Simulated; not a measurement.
# λ, α²F and ρ(T) of TiB2 (P6/mmm), part 2 of 3

Question: is the lattice of TiB2 (P6/mmm) stable, and if so, what are its coupling constant and resistivity?

DFT PBE, scalar-relativistic, plane waves, PAW; PAW set soft_1.

So far. Step 3 (Relaxing cell and atoms): The largest force is now zero by symmetry and the largest stress component 0.032 GPa. Step 4 (Tight relaxation): The largest force is now zero by symmetry and the largest stress component 5.3e-4 GPa, small enough for phonons. The relaxed cell has a = 3.031, c = 3.226 Å (conventional setting).

## Step 5: Coupling and resistivity: q 3×3×2, k 9×9×8, scattering 12×12×12

Phonons, couplings and the Boltzmann equation in one run.

input.yaml

```yaml
crystal:
  lattice:
    - [3.031296884, 0.0, 0.0]
    - [-1.515648442, 2.6251801079, 0.0]
    - [0.0, 0.0, 3.2257418331]
  atoms:
    - { symbol: Ti, position: [0.0, 0.0, 0.0] }
    - { symbol: B, position: [0.3333333333, 0.6666666667, 0.5] }
    - { symbol: B, position: [0.6666666667, 0.3333333333, 0.5] }
kpoints:
  mp_grid: { grid: [9, 9, 8] }
hamiltonian:
  xc: pbe
  pseudopotentials: { kind: paw, paw: { folder: soft_1 } }
scf:
  occupations: { method: methfessel_paxton, width: 0.2 }
output:
  eigenvalues: true
phonons:
  method: dfpt
  qmesh: [3, 3, 2]
  temperatures: { t_max: 1000, t_step: 50 }
  qpath:
    path:
      - [[0.0, 0.0, 0.0], [0.5, 0.0, 0.0], [0.33333333, 0.33333333, 0.0], [0.0, 0.0, 0.0], [0.0, 0.0, 0.5], [0.5, 0.0, 0.5], [0.33333333, 0.33333333, 0.5], [0.0, 0.0, 0.5]]
      - [[0.5, 0.0, 0.5], [0.5, 0.0, 0.0]]
    npoints: 6
  electrical_resistivity:
    mesh: [12, 12, 12]
    temperatures: [20.0, 50.0, 80.0, 100.0, 150.0, 200.0, 273.0, 300.0, 400.0, 500.0, 600.0, 800.0]
  superconductivity: { mesh: [12, 12, 12] }
```

Command:

```sh
$ dft run input.yaml --threads 16 --pin off --max-ram 92160MiB --backend cuda --events-out ev --progress --plain --runs-dir out --max-vram 78GiB
```

Numbers of over 12 decimals in the logs are rounded to 6 here.

The program printed:

```text
Warning: phonons: the dynamical matrix that this run interpolates holds no multipole term above the dipole-dipole one, and a site of this crystal is no centre of inversion, so its interpolated transverse optical and acoustic branches and sound speeds can stay off near Gamma, and the density of states and the thermodynamics with them. What a run solves at a wave vector of phonons.qpoints, Gamma apart, where the deck admits one, is free of this, and under fd what a larger phonons.supercell samples
[...]
Crystal: 3 atoms, lattice volume = 25.669 Å³
Basis set: ecut = 420 eV, 503 PW (Γ), exchange–correlation on 48×48×48 points (8 copies of the dense FFT grid, shifted against one another)
Bands: 13, of which v1, the nominal top of the filled ones, is band 9 counted from 1 (8 counted from 0)
Symmetry: 24 space group operations
k-points: 60 of 648
[...]
SCF iter   1: F=—  HF=-2815.914429 eV  |F-HF|=—  |Δ(HF+E_count)|=         —  Δρ=1.07e-1  dr2=4.73e0  ethr=3.10e-3  ⟨swp⟩=4.5  Hψ=3554  notcnv=0
[...]
SCF iter   2: F=—  HF=-2815.249493 eV  |F-HF|=—  |Δ(HF+E_count)|=   6.65e-1  S|Δr|=    0.00e0  Δρ=7.08e-2  dr2=2.23e0  ethr=3.10e-3  ⟨swp⟩=2.0  Hψ=1490  notcnv=0
[...]
SCF iter  10: F=-2814.693286 eV  HF=-2814.693286 eV  |F-HF|=4.55e-13  |Δ(HF+E_count)|=  5.91e-12  S|Δr|=    0.00e0  Δρ=1.01e-8  dr2=1.76e-14  ethr=1.00e-12  ⟨swp⟩=4.3  Hψ=2682  notcnv=0
SCF 1 converged in 10 iterations: F = -2814.693286 eV  dr2 = 1.76e-14
[...]
SCF iter   1: F=—  HF=-2814.693285 eV  |F-HF|=—  |Δ(HF+E_count)|=         —  Δρ=5.47e-8  dr2=4.55e-13  ethr=1.54e-9  ⟨swp⟩=3.4  Hψ=6198  notcnv=0
eigensolver tolerance schedule: the retry pair's looser diagonalisation over-reported the residual by 608852.01 of it (diagonalisation noise at 0.43 of the residual, at the tolerance the schedule requests for it); recorded, not acted on — ethr = c·dr2/N_el stays at c = 1.0e-1
[...]
SCF iter   2: F=-2814.693286 eV  HF=-2814.693286 eV  |F-HF|=9.09e-13  |Δ(HF+E_count)|=   1.13e-6  S|Δr|=    0.00e0  Δρ=3.33e-8  dr2=1.81e-13  ethr=1.00e-12  ⟨swp⟩=3.3  Hψ=2946  notcnv=0
SCF 2 converged in 2 iterations: F = -2814.693286 eV  dr2 = 1.81e-13
phonons: the bands overlap, so this run is a metal and interpolates without the dipole-dipole term. If the crystal is really an insulator or semiconductor, its LO-TO splitting is missing
[...]
NSCF: frozen V_eff on 60 k-points, pencils in batches of 32, up to order 52
[...]
NSCF: frozen V_eff on 60 k-points
[...]
SCF 3 converged in 10 iterations: F = -2814.693286 eV  dr2 = 1.81e-14
[...]
SCF converged after 10 iterations
[...]
mean free path at 80 K (of a tensor a third of its trace): 2787 nm by what each carries, 1891 by the Fermi surface alone
  Hall coefficient in a weak field at 80 K (a third of the trace): -3.982e-9 m³/C (as a tensor it moves by 12.9 % between the two finest meshes); by each state's relaxation time: -4.007e-9 m³/C; by a constant relaxation time: -2.830e-9 m³/C
[...]
the resistivity times a path that all electrons share, by the Fermi surface of the deck's mesh alone (a third of the trace): 2.634e-15 Ω·m²
  not converged in the mesh (λ; the resistivity at 20 K by 99.18 %; the resistivity at 50 K by 71.48 %; the resistivity at 80 K by 56.44 %; the resistivity at 100 K by 52.33 %; the resistivity at 150 K by 47.10 %; the resistivity at 200 K by 43.97 %; the resistivity at 273 K by 40.76 %; the resistivity at 300 K by 39.87 %; the resistivity at 400 K by 37.32 %; the resistivity at 500 K by 35.55 %; the resistivity at 60 [...]
  vibrations of 18 cells: unjudged by the run; compare a larger repeat
  the changes of the potential over all sites missed a rigid shift's by 0.00 % (the site terms' by 0.00 %)
  between the force constants' wavevectors the phonons are obtained by Fourier interpolation alone: along a vector of fewer than three repeats the shortest translation of the supercell is 6.451 Å, and under 7.500 Å the phonon self-energy is left out by default: enlarge phonons.supercell (under dfpt, phonons.qmesh)
--- Superconductivity: potentials and phonons of a 3×3×2 supercell ---
           mesh         λ    ħω_log (meV)  μ* declared at (meV)
       12×12×12    0.0916          50.016               62.106
          6×6×6    0.0936          53.847               63.557
          3×3×3    0.0866          55.148               68.512
  λ by the species' shares of the modes' patterns: Ti 0.0489, B 0.0427
  with the Fermi level up to 111.2 meV (the hardest mode) off, states and modes as they are: density of states 0.1584 to 0.1961 /eV of one spin and cell, λ 0.0801 to 0.0966
  transition temperature on the deck's mesh (K), isotropic and anisotropic, restricted to the Fermi surface (FSR) and over the full bandwidth (FBW), and the last with the density of states resolved in a narrower window:
        μ*   McMillan   Allen–Dynes      iso. FSR      iso. FBW    aniso. FSR    aniso. FBW  narrow window
      0.08      0.000         0.000    none_found    none_found    none_found    none_found     none_found
      0.10          -             -    none_found    none_found    none_found    none_found     none_found
      0.12          -             -    none_found    none_found    none_found    none_found     none_found
      0.13          -             -    none_found    none_found    none_found    none_found     none_found
      0.14          -             -    none_found    none_found    none_found    none_found     none_found
      0.16          -             -    none_found    none_found    none_found    none_found     none_found
      0.20          -             -    none_found    none_found    none_found    none_found     none_found
  none_found: no transition down to 0.1 K
  isotope coefficients −∂ln Tc/∂ln M under μ* = 0.13, the force constants as they are, of the isotropic transitions restricted to the Fermi surface and over the full bandwidth: Ti - and -, B - and -
  not converged in the mesh (λ): between neighbouring meshes, the two finest first, λ moves by 2.17 % and 7.40 % and the anisotropic transition temperature over the full bandwidth at μ* = 0.13 by nothing (neither mesh has one) and nothing (neither mesh has one); converged means that the two finest part by at most 2.00 % and 5.00 %
  vibrations of 18 cells: unjudged by the run; compare a larger repeat
[...]
```

Run time: 12 s. Hardware: 1 × NVIDIA GB200 with 16 threads of Arm Neoverse V2, shared host; peak memory 1.4 GiB; 82 s of CPU time.

This step gave:

```
zero point energy                                                              : 0.3040 eV/cell
share of imaginary modes in the plain interpolation between solved wavevectors : 0
highest frequency, solved or plainly interpolated                              : 896.8 cm⁻¹
Debye temperature (second moment)                                              : 1088 K
resistivity at 300 K                                                           : 6.904 μΩ cm, mean of the axes
coupling constant λ                                                            : 0.09159
density of states at the Fermi level                                           : 0.1853 states/eV a spin and cell
log mean phonon energy ħω_log                                                  : 50.02 meV
transport coupling constant λ_tr                                               : 0.09815, 0.09815, 0.1017 (xx, yy, zz)
Drude plasma energy                                                            : 3.503, 3.503, 3.027 eV (xx, yy, zz)
resistivity times mean free path                                               : 23.71, 23.71, 31.61 × 10⁻¹⁶ Ω m² (xx, yy, zz)
second-moment phonon energy ħω₂                                                : 62.11 meV
```

The Eliashberg function α²F has structure finer than the step of the table below, so its rows give means over 5 meV, whole bins alone (the curve runs from 0.434 to 111 meV). Peaks (meV: height): α²F 40.4: 0.230, 66.5: 0.102, 109.0: 0.275; α²F tr 40.4: 0.286, 66.5: 0.110, 108.2: 0.203.

Table of Eliashberg function α²F by phonon energy; means over each step:

```tsv
phonon energy (meV)	α²F	α²F tr
5	1.1e-5	1.2e-6
10	4.1e-4	2.2e-4
15	0.00171	7.8e-4
20	0.00384	0.00208
25	0.00784	0.00477
30	0.0156	0.0117
35	0.0363	0.0380
40	0.115	0.150
45	0.00216	0.00350
50	1.6e-5	8.1e-6
55	0.00145	0.00118
60	0.0101	0.00873
65	0.0701	0.0758
70	0.0644	0.0733
75	0.0200	0.0222
80	0.00532	0.00764
85	0.00595	0.00812
90	0.00798	0.0115
95	0.00499	0.00812
100	0.00740	0.0113
105	0.0186	0.0261
```

By its own test the run is not converged in the mesh. λ = 0.0916 and 6.90 μΩ cm at 300 K. The run's own test puts 40 % between its two finest meshes on the component of the resistivity at 300 K that moves most, so it is not converged.

## Step 6: Coupling and resistivity: q 3×3×3, k 12×12×9, scattering 18×18×12

The next rung changes the q mesh, which sets the reach of the force constants and couplings; the k mesh of the density and its response; the scattering mesh, which samples the Fermi surface; the phonon self-energy between the q points, now taken in.

Changes to input.yaml since step 5:

```diff
@@ -10,3 +10,3 @@
 kpoints:
-  mp_grid: { grid: [9, 9, 8] }
+  mp_grid: { grid: [12, 12, 9] }
 hamiltonian:
@@ -20,3 +20,3 @@
   method: dfpt
-  qmesh: [3, 3, 2]
+  qmesh: [3, 3, 3]
   temperatures: { t_max: 1000, t_step: 50 }
@@ -28,4 +28,4 @@
   electrical_resistivity:
-    mesh: [12, 12, 12]
+    mesh: [18, 18, 12]
     temperatures: [20.0, 50.0, 80.0, 100.0, 150.0, 200.0, 273.0, 300.0, 400.0, 500.0, 600.0, 800.0]
-  superconductivity: { mesh: [12, 12, 12] }
+  superconductivity: { mesh: [18, 18, 12] }
```

The program printed:

```text
[...]
Crystal: 3 atoms, lattice volume = 25.669 Å³
Basis set: ecut = 420 eV, 503 PW (Γ), exchange–correlation on 48×48×48 points (8 copies of the dense FFT grid, shifted against one another)
Bands: 13, of which v1, the nominal top of the filled ones, is band 9 counted from 1 (8 counted from 0)
Symmetry: 24 space group operations
k-points: 95 of 1296
[...]
0.13          -             -    none_found    none_found    none_found    none_found     none_found
      0.14          -             -    none_found    none_found    none_found    none_found     none_found
      0.16          -             -    none_found    none_found    none_found    none_found     none_found
      0.20          -             -    none_found    none_found    none_found    none_found     none_found
  none_found: no transition down to 0.1 K
[...]
vibrations of 27 cells: unjudged by the run; compare a larger repeat
[...]
[key lines of the parts left out:]
SCF converged after 9 iterations
```

Elapsed: 21 s, on 1 × NVIDIA GB200 with 16 threads; peak memory 2.6 GiB; 2.7 min of CPU time.

This step gave:

| Quantity | Value |
| --- | --- |
| zero point energy | 0.3049 eV/cell |
| highest frequency, solved or plainly interpolated | 897.4 cm⁻¹ |
| Debye temperature (second moment) | 1091 K |
| resistivity at 300 K | 6.809 μΩ cm, mean of the axes |
| coupling constant λ | 0.08862 |
| density of states at the Fermi level | 0.1769 states/eV a spin and cell |
| log mean phonon energy ħω_log | 50.3 meV |
| transport coupling constant λ_tr | 0.09631, 0.09631, 0.09752 (xx, yy, zz) |
| Drude plasma energy | 3.529, 3.529, 2.967 eV (xx, yy, zz) |
| resistivity times mean free path | 25.01, 25.01, 32.24 × 10⁻¹⁶ Ω m² (xx, yy, zz) |
| second-moment phonon energy ħω₂ | 62.75 meV |

Resistivity, by row:

```tsv
T (K)	ρ_xx (μΩ cm)	ρ_yy	ρ_zz	ρ by Ziman's lowest order, mean	ρ by relaxation times, mean	within 2 % of the coarser mesh
20	1.37e-4	1.37e-4	1.74e-4	5.28e-4	1.80e-4	no
50	0.009456	0.009456	0.0142	0.02807	0.01156	no
80	0.1202	0.1202	0.176	0.244	0.1403	no
100	0.3241	0.3241	0.4648	0.5603	0.3719	no
150	1.291	1.291	1.835	1.834	1.463	no
200	2.678	2.678	3.827	3.523	3.037	no
273	5.033	5.033	7.229	6.309	5.722	no
300	5.944	5.944	8.539	7.376	6.758	no
400	9.322	9.322	13.36	11.34	10.59	no
500	12.59	12.59	18	15.25	14.28	no
600	15.72	15.72	22.44	19.07	17.8	no
800	21.63	21.63	30.83	26.56	24.43	no
```

By its own test the run is not converged in the mesh. λ = 0.0886 and 6.81 μΩ cm at 300 K, against 0.0916 and 6.90 in the run with q 3×3×2, k 9×9×8, scattering 12×12×12 (-3.2 % and -1.4 %). The run's own test puts 22 % between its two finest meshes on the component of the resistivity at 300 K that moves most, more than that change.

## Step 7: Coupling and resistivity: q 6×6×4, k 12×12×12, scattering 24×24×16

The next rung changes the q mesh, which sets the reach of the force constants and couplings; the k mesh of the density and its response; the scattering mesh, which samples the Fermi surface.

Changes to input.yaml since step 6:

```diff
@@ -10,3 +10,3 @@
 kpoints:
-  mp_grid: { grid: [12, 12, 9] }
+  mp_grid: { grid: [12, 12, 12] }
 hamiltonian:
@@ -20,3 +20,3 @@
   method: dfpt
-  qmesh: [3, 3, 3]
+  qmesh: [6, 6, 4]
   temperatures: { t_max: 1000, t_step: 50 }
@@ -28,4 +28,4 @@
   electrical_resistivity:
-    mesh: [18, 18, 12]
+    mesh: [24, 24, 16]
     temperatures: [20.0, 50.0, 80.0, 100.0, 150.0, 200.0, 273.0, 300.0, 400.0, 500.0, 600.0, 800.0]
-  superconductivity: { mesh: [18, 18, 12] }
+  superconductivity: { mesh: [24, 24, 16] }
```

The program printed:

```text
[...]
Crystal: 3 atoms, lattice volume = 25.669 Å³
Basis set: ecut = 420 eV, 503 PW (Γ), exchange–correlation on 48×48×48 points (8 copies of the dense FFT grid, shifted against one another)
Bands: 13, of which v1, the nominal top of the filled ones, is band 9 counted from 1 (8 counted from 0)
Symmetry: 24 space group operations
k-points: 133 of 1728
[...]
0.13          -             -    none_found    none_found    none_found    none_found     none_found
      0.14          -             -    none_found    none_found    none_found    none_found     none_found
      0.16          -             -    none_found    none_found    none_found    none_found     none_found
      0.20          -             -    none_found    none_found    none_found    none_found     none_found
  none_found: no transition down to 0.1 K
[...]
vibrations of 144 cells: unjudged by the run; compare a larger repeat
[...]
[key lines of the parts left out:]
SCF converged after 10 iterations
```

Wall time 1.8 min (1 × NVIDIA GB200 with 16 threads); peak memory 9.7 GiB.

This step gave:

```yaml
zero_point_energy: 0.3052 eV/cell
highest_frequency_solved_or_plainly_interpolated: 904.6 cm⁻¹
debye_temperature_second_moment: 1092 K
resistivity_at_300_k: 6.865 μΩ cm, mean of the axes
coupling_constant_lambda: 0.1014
density_of_states_at_the_fermi_level: 0.1944 states/eV a spin and cell
log_mean_phonon_energy_omega_log: 50.83 meV
transport_coupling_constant_lambda_tr: 0.1076, 0.1076, 0.1136 (xx, yy, zz)
drude_plasma_energy: 3.752, 3.752, 3.12 eV (xx, yy, zz)
resistivity_times_mean_free_path: 21.76, 21.76, 31.24 × 10⁻¹⁶ Ω m² (xx, yy, zz)
second_moment_phonon_energy_omega: 63.51 meV
```

By its own test the run is not converged in the mesh. λ = 0.101 and 6.87 μΩ cm at 300 K, against 0.0886 and 6.81 in the run with q 3×3×3, k 12×12×9, scattering 18×18×12 (+14.4 % and +0.8 %). N(E_F) moves by +9.9 % and the coupling-weighted phonon energy by +1.2 %; λ goes as N/ω², which would give +7.3 % if the matrix elements stayed.

## Step 8: Coupling and resistivity: q 6×6×4, k 18×18×16, scattering 30×30×24

The next rung changes the k mesh of the density and its response; the scattering mesh, which samples the Fermi surface.

Changes to input.yaml since step 7:

```diff
@@ -10,3 +10,3 @@
 kpoints:
-  mp_grid: { grid: [12, 12, 12] }
+  mp_grid: { grid: [18, 18, 16] }
 hamiltonian:
@@ -28,4 +28,4 @@
   electrical_resistivity:
-    mesh: [24, 24, 16]
+    mesh: [30, 30, 24]
     temperatures: [20.0, 50.0, 80.0, 100.0, 150.0, 200.0, 273.0, 300.0, 400.0, 500.0, 600.0, 800.0]
-  superconductivity: { mesh: [24, 24, 16] }
+  superconductivity: { mesh: [30, 30, 24] }
```

The program printed:

```text
[...]
Crystal: 3 atoms, lattice volume = 25.669 Å³
Basis set: ecut = 420 eV, 503 PW (Γ), exchange–correlation on 48×48×48 points (8 copies of the dense FFT grid, shifted against one another)
Bands: 13, of which v1, the nominal top of the filled ones, is band 9 counted from 1 (8 counted from 0)
Symmetry: 24 space group operations
k-points: 333 of 5184
[...]
0.13          -             -    none_found    none_found    none_found    none_found     none_found
      0.14          -             -    none_found    none_found    none_found    none_found     none_found
      0.16          -             -    none_found    none_found    none_found    none_found     none_found
      0.20          -             -    none_found    none_found    none_found    none_found     none_found
  none_found: no transition down to 0.1 K
[...]
vibrations of 144 cells: unjudged by the run; compare a larger repeat
[...]
[key lines of the parts left out:]
SCF converged after 10 iterations
```

Elapsed: 2.5 min, on 1 × NVIDIA GB200 with 16 threads; peak memory 9.6 GiB.

Numbers from this step:

| Quantity | Value |
| --- | --- |
| zero point energy | 0.3050 eV/cell |
| highest frequency, solved or plainly interpolated | 907.4 cm⁻¹ |
| Debye temperature (second moment) | 1091 K |
| resistivity at 300 K | 6.75 μΩ cm, mean of the axes |
| coupling constant λ | 0.1154 |
| density of states at the Fermi level | 0.223 states/eV a spin and cell |
| log mean phonon energy ħω_log | 50.73 meV |
| transport coupling constant λ_tr | 0.1224, 0.1224, 0.1312 (xx, yy, zz) |
| Drude plasma energy | 3.798, 3.798, 3.443 eV (xx, yy, zz) |
| resistivity times mean free path | 20.26, 20.26, 26.14 × 10⁻¹⁶ Ω m² (xx, yy, zz) |
| second-moment phonon energy ħω₂ | 63.69 meV |

(Part 2 of 3 ends here.)

[Logs are printed without paths, hosts, clocks, repeated set-up lines and the standing remarks that a program may print on its own settings, such as how far it seeks lower states.]

[Hosts, paths, dates, database ids (printed as entryN), source tags and the programs' standing remarks are cut or masked in the printed files.]
